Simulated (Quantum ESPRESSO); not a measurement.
# 1T-BiTeI, 1 layer: a series in biaxial strain, part 3 of 10

What law, if any, do the results for 1T-BiTeI, 1 layer follow against biaxial strain?

Quantum ESPRESSO 7.5; plane-wave DFT, PBE, GBRV ultrasoft pseudopotentials.

So far. Step 2 (Relaxing cell and ions of the reference):  The last row is no step: it is a fresh SCF in the final cell with a new plane-wave basis, -0 meV from the row before. Step 3 (Relaxing the ions, -4 %): The relaxation lowers the energy by 14 meV an atom.

### 4. SCF with pw.x, -4 %

The self-consistent run of this member.

m0.scf.in reads:

```
&control
  prefix = 'm0.scf'
  outdir = './out'
  pseudo_dir = './pseudo'
  calculation = 'scf'
  tprnfor = .true.
  tefield = .true.
  dipfield = .true.
/
&system
  ibrav = 0
  nat = 3
  ntyp = 3
  ecutwfc = 40
  ecutrho = 200
  occupations = 'smearing'
  smearing = 'fd'
  degauss = 0.002
  edir = 3
  emaxpos = 0.97
  eopreg = 0.04
  eamp = 0.0
  nbnd = 18
/
&electrons
  conv_thr = 1e-09
  mixing_beta = 0.4
  electron_maxstep = 120
  mixing_mode = 'plain'
/
ATOMIC_SPECIES
  I   126.9045  i_pbe_v1.uspp.F.UPF
  Bi  208.9804  bi_pbe_v1.uspp.F.UPF
  Te  127.6000  te_pbe_v1.uspp.F.UPF
CELL_PARAMETERS angstrom
  4.24377188928000 0.00000000000000 0.00000000000000
  -2.12188594464000 3.67521426432000 0.00000000000000
  0.00000000000000 0.00000000000000 18.22564813900000
ATOMIC_POSITIONS crystal
  I   0.666666666700 0.333333333300 0.389734113800
  Bi  0.000000000000 0.000000000000 0.507931366400
  Te  0.333333333300 0.666666666700 0.606298082900
K_POINTS automatic
  12 12 1 0 0 0
```

Launch:

```
$ OMP_NUM_THREADS=1 mpirun -n 8 pw.x -nk 8 -in m0.scf.in > m0.scf.out
```

What it wrote:

```text
[banner, memory and clock lines left out]
Program PWSCF v.7.5 starts
[citation notice left out]

[...]
bravais-lattice index     =            0
     lattice parameter (alat)  =       8.0196  a.u.
     unit-cell volume          =    1918.2901 (a.u.)^3
     number of atoms/cell      =            3
     number of atomic types    =            3
     number of electrons       =        28.00
     number of Kohn-Sham states=           18
     kinetic-energy cutoff     =      40.0000  Ry
     charge density cutoff     =     200.0000  Ry
     scf convergence threshold =      1.0E-09
     mixing beta               =       0.4000
     number of iterations used =            8  plain     mixing
     Exchange-correlation= SLA  PW   PBE  PBE
                           (   1   4   3   4   0   0   0)

[...]
PseudoPot. # 1 for I  read from file:
     ./pseudo/i_pbe_v1.uspp.F.UPF
     Pseudo is Ultrasoft + core correction, Zval =  7.0
     Generated by new atomic code, or converted to UPF format
     Using radial grid of  893 points,  6 beta functions with:
                l(1) =   0
                l(2) =   0
                l(3) =   1
                l(4) =   1
                l(5) =   2
                l(6) =   2
     Q(r) pseudized with  8 coefficients,  rinner =    1.500   1.500   1.500
                                                       1.500   1.500

     PseudoPot. # 2 for Bi read from file:
     ./pseudo/bi_pbe_v1.uspp.F.UPF
     Pseudo is Ultrasoft + core correction, Zval = 15.0
     Generated by new atomic code, or converted to UPF format
     Using radial grid of  899 points,  6 beta functions with:
                l(1) =   0
                l(2) =   0
                l(3) =   1
                l(4) =   1
                l(5) =   2
                l(6) =   2
     Q(r) pseudized with  6 coefficients,  rinner =    1.000   1.000   1.000
                                                       1.000   1.000

     PseudoPot. # 3 for Te read from file:
     ./pseudo/te_pbe_v1.uspp.F.UPF
     Pseudo is Ultrasoft + core correction, Zval =  6.0
     Generated by new atomic code, or converted to UPF format
     Using radial grid of  891 points,  5 beta functions with:
                l(1) =   0
                l(2) =   0
                l(3) =   1
                l(4) =   1
                l(5) =   2
     Q(r) pseudized with  6 coefficients,  rinner =    1.800   1.800   1.800
                                                       1.800   1.800

     atomic species   valence    mass     pseudopotential
     I                 7.00   126.90450     I ( 1.00)
     Bi               15.00   208.98040     Bi( 1.00)
     Te                6.00   127.60000     Te( 1.00)

     No symmetry found

[...]
number of k points=    74  Fermi-Dirac smearing, width (Ry)=  0.0020
[...]
Dense  grid:    91439 G-vectors     FFT dimensions: (  40,  40, 160)

     Smooth grid:    65533 G-vectors     FFT dimensions: (  36,  36, 144)

     Check: negative core charge=   -0.000003

     Initial potential from superposition of free atoms

     starting charge      26.9996, renormalised to      28.0000

     negative rho (up, down):  4.547E-02 0.000E+00

     Adding external electric field

     Computed dipole along edir(3) :
        Dipole                0.3030 Ry au,          0.7701 Debye
        Dipole field          0.0020 Ry au,

        Potential amp.       -0.1312 Ry
        Total length         33.0638 bohr

     Starting wfcs are   17 randomized atomic wfcs +    1 random wfcs

     per-process dynamical memory:    91.6 Mb

     Self-consistent Calculation

     iteration #  1     ecut=    40.00 Ry     beta= 0.40
     Davidson diagonalization with overlap
     ethr =  1.00E-02,  avg # of iterations =  5.7

     negative rho (up, down):  4.354E-02 0.000E+00

     Adding external electric field

     Computed dipole along edir(3) :
        Dipole               -1.0500 Ry au,         -2.6689 Debye
        Dipole field         -0.0069 Ry au,

        Potential amp.        0.4549 Ry
        Total length         33.0638 bohr

     total energy              =    -277.32929415 Ry
     estimated scf accuracy    <       0.52799417 Ry

     iteration #  2     ecut=    40.00 Ry     beta= 0.40
[...]
negative rho (up, down):  4.384E-02 0.000E+00

[...]
Dipole                0.1796 Ry au,          0.4564 Debye
[...]
total energy              =    -277.13241723 Ry
     estimated scf accuracy    <       4.07048094 Ry

     iteration #  3     ecut=    40.00 Ry     beta= 0.40
[...]
negative rho (up, down):  4.360E-02 0.000E+00

[...]
Dipole                0.0988 Ry au,          0.2512 Debye
[...]
total energy              =    -277.49167525 Ry
     estimated scf accuracy    <       0.08111283 Ry

     iteration #  4     ecut=    40.00 Ry     beta= 0.40
[...]
negative rho (up, down):  4.384E-02 0.000E+00

[...]
Dipole                0.0710 Ry au,          0.1804 Debye
[...]
total energy              =    -277.49922603 Ry
     estimated scf accuracy    <       0.00272541 Ry

     iteration #  5     ecut=    40.00 Ry     beta= 0.40
[...]
negative rho (up, down):  4.406E-02 0.000E+00

[...]
Dipole                0.0756 Ry au,          0.1921 Debye
[...]
total energy              =    -277.49967768 Ry
     estimated scf accuracy    <       0.00070936 Ry

     iteration #  6     ecut=    40.00 Ry     beta= 0.40
[...]
negative rho (up, down):  4.409E-02 0.000E+00

[...]
Dipole                0.0744 Ry au,          0.1890 Debye
[...]
total energy              =    -277.49976922 Ry
     estimated scf accuracy    <       0.00009670 Ry

[...]
iteration #  9     ecut=    40.00 Ry     beta= 0.40
[...]
negative rho (up, down):  4.406E-02 0.000E+00

[...]
Dipole                0.0753 Ry au,          0.1913 Debye
[...]
total energy              =    -277.49978897 Ry
     estimated scf accuracy    <       0.00000033 Ry

     iteration # 10     ecut=    40.00 Ry     beta= 0.40
[...]
negative rho (up, down):  4.406E-02 0.000E+00

[...]
Dipole                0.0752 Ry au,          0.1911 Debye
[...]
total energy              =    -277.49978903 Ry
     estimated scf accuracy    <       0.00000001 Ry

     iteration # 11     ecut=    40.00 Ry     beta= 0.40
[...]
negative rho (up, down):  4.406E-02 0.000E+00

[...]
Dipole                0.0752 Ry au,          0.1911 Debye
[...]
total energy              =    -277.49978904 Ry
     estimated scf accuracy    <          3.5E-09 Ry

     iteration # 12     ecut=    40.00 Ry     beta= 0.40
[...]
negative rho (up, down):  4.406E-02 0.000E+00

[...]
Dipole                0.0752 Ry au,          0.1912 Debye
[...]
End of self-consistent calculation

          k = 0.0000 0.0000 0.0000 (  8121 PWs)   bands (ev):

   -23.8349 -23.8349 -23.8197 -23.8143 -23.8143 -14.0229 -12.6805  -9.4874
    -3.2759  -2.0987  -2.0987  -1.7350  -1.4950  -1.4950   0.5979   1.1140
     1.1140   3.5215

          k = 0.0000 0.0962 0.0000 (  8146 PWs)   bands (ev):

   -23.8353 -23.8337 -23.8190 -23.8151 -23.8145 -13.9682 -12.6468  -9.5223
    -3.3084  -2.6195  -2.2338  -1.9282  -1.5164  -1.3168   0.8276   1.1710
     1.2239   3.6321

[...]
the Fermi energy is    -0.5948 ev

!    total energy              =    -277.49978904 Ry
     estimated scf accuracy    <          5.3E-10 Ry
     smearing contrib. (-TS)   =      -0.00000000 Ry
     internal energy E=F+TS    =    -277.49978904 Ry

     The total energy is F=E-TS. E is the sum of the following terms:
     one-electron contribution =    -588.57197571 Ry
     hartree contribution      =     300.85650863 Ry
     xc contribution           =    -127.43020692 Ry
     ewald contribution        =     137.64584790 Ry
     electric field correction =       0.00003707 Ry

     convergence has been achieved in  12 iterations

     negative rho (up, down):  4.406E-02 0.000E+00

     Forces acting on atoms (cartesian axes, Ry/au):

     atom    1 type  1   force =     0.00000001   -0.00000002    0.00034544
     atom    2 type  2   force =    -0.00000004    0.00000005   -0.00041939
     atom    3 type  3   force =     0.00000003   -0.00000003    0.00007396

     Total force =     0.000548     Total SCF correction =     0.000039

[...]
```

It took 38 s on 8 MPI ranks of Arm Neoverse V2, shared host; peak memory 1.1 GiB.

Read from the output:

| Quantity | Value |
| --- | --- |
| free energy | -3775.5770 eV |
| Fermi energy | -0.5948 eV |
| dipole along the normal | 0.03981 e·Å |
| valence top, on the run's zero | -1.214 eV |
| conduction bottom, on the run's zero | 0.5979 eV |
| gap by band count | 1.812 eV |

### 5. Electrostatic potential, -4 %

plot_num = 11 writes the bare and Hartree potential, from which vacuum levels or, in a crystal, the mean potential are read.

m0.pot.in reads:

```
&inputpp
  prefix = 'm0.scf'
  outdir = './out'
  filplot = 'm0.pot.dat'
  plot_num = 11
/
```

Launch:

```
$ OMP_NUM_THREADS=1 mpirun -n 8 pp.x -in m0.pot.in > m0.pot.out
```

What it wrote:

```text
[banner, memory and clock lines left out]
Program POST-PROC v.7.5 starts

          URL

     ./out/m0.scf.save/

     IMPORTANT: XC functional enforced from input :
     Exchange-correlation= PBE
                           (   1   4   3   4   0   0   0)
     Any further DFT definition will be discarded
     Please, verify this is what you really want

     Check: negative core charge=   -0.000003

     negative rho (up, down):  4.406E-02 0.000E+00

     Adding external electric field

     Computed dipole along edir(3) :
        Dipole                0.0752 Ry au,          0.1912 Debye
        Dipole field          0.0005 Ry au,

        Potential amp.       -0.0326 Ry
        Total length         33.0638 bohr

     Calling punch_plot, plot_num =  11

     Adding external electric field

     Computed dipole along edir(3) :
        Dipole                0.0752 Ry au,          0.1912 Debye
        Dipole field          0.0005 Ry au,

        Potential amp.       -0.0326 Ry
        Total length         33.0638 bohr

     Writing data to file  m0.pot.dat
     Message from routine chdens:
     namelist plot not found or invalid, exiting
```

Elapsed: 1 s, on 8 MPI ranks; peak memory 0.09 GiB; 7.1 s of CPU time.

Numbers from this step:

```
slope of the potential above                                          : 1.90e-4 eV/Å
upper vacuum line continued to the top atoms, over the valence top    : 5.371 eV
slope of the potential below                                          : -7.68e-5 eV/Å
lower vacuum line continued to the bottom atoms, over the valence top : 5.834 eV
vacuum level at the upper face over the valence top of the mesh       : 5.372 eV
vacuum level at the lower face over the valence top of the mesh       : 5.834 eV
```

Electrostatic potential energy of an electron, with the sawtooth; zero at the highest filled level of the SCF mesh. The potential energy, planar mean by z:

z (Å), potential energy, planar mean (eV) and a bar from the least value:
```
      0.0        5.7 ##################
      0.5        5.8 ##################
      1.0        5.8 ##################
      1.5        5.8 ##################
      2.0        5.8 ##################
      2.5        5.8 ##################
      3.0        5.8 ##################
      3.5        5.8 ##################
      4.0        5.8 ##################
      4.5        5.8 ##################
      5.0        5.7 ##################
      5.5        5.4 ##################
      6.0        3.9 ################
      6.5       -2.6 #########
      7.0       -9.7 #
      7.5       -6.9 ####
      8.0       -0.1 ############
      8.5       -2.1 #########
      9.0      -10.4 
      9.5      -10.8 
     10.0       -3.8 ########
     10.5        6.1 ###################
     11.0       16.5 ##############################
     11.5       10.5 #######################
     12.0        2.7 ###############
     12.5        4.6 #################
     13.0        5.2 ##################
     13.5        5.3 ##################
     14.0        5.4 ##################
     14.5        5.4 ##################
     15.0        5.4 ##################
     15.5        5.4 ##################
     16.0        5.4 ##################
     16.5        5.4 ##################
     17.0        5.4 ##################
     17.5        5.4 ##################
     18.0        5.6 ##################
```

[end of part 3 of 10]

[Logs are printed without paths, hosts, clocks, repeated set-up lines and the standing remarks that a program may print on its own settings, such as how far it seeks lower states.]

[Hosts, paths, dates, database ids (printed as entryN), source tags and the programs' standing remarks are cut or masked in the printed files.]

[Maps of the electrostatic potential energy from the unnamed code leave out the sawtooth potential of an applied field or a dipole correction, so their vacuum need not be flat; planar profiles and work functions include it.]
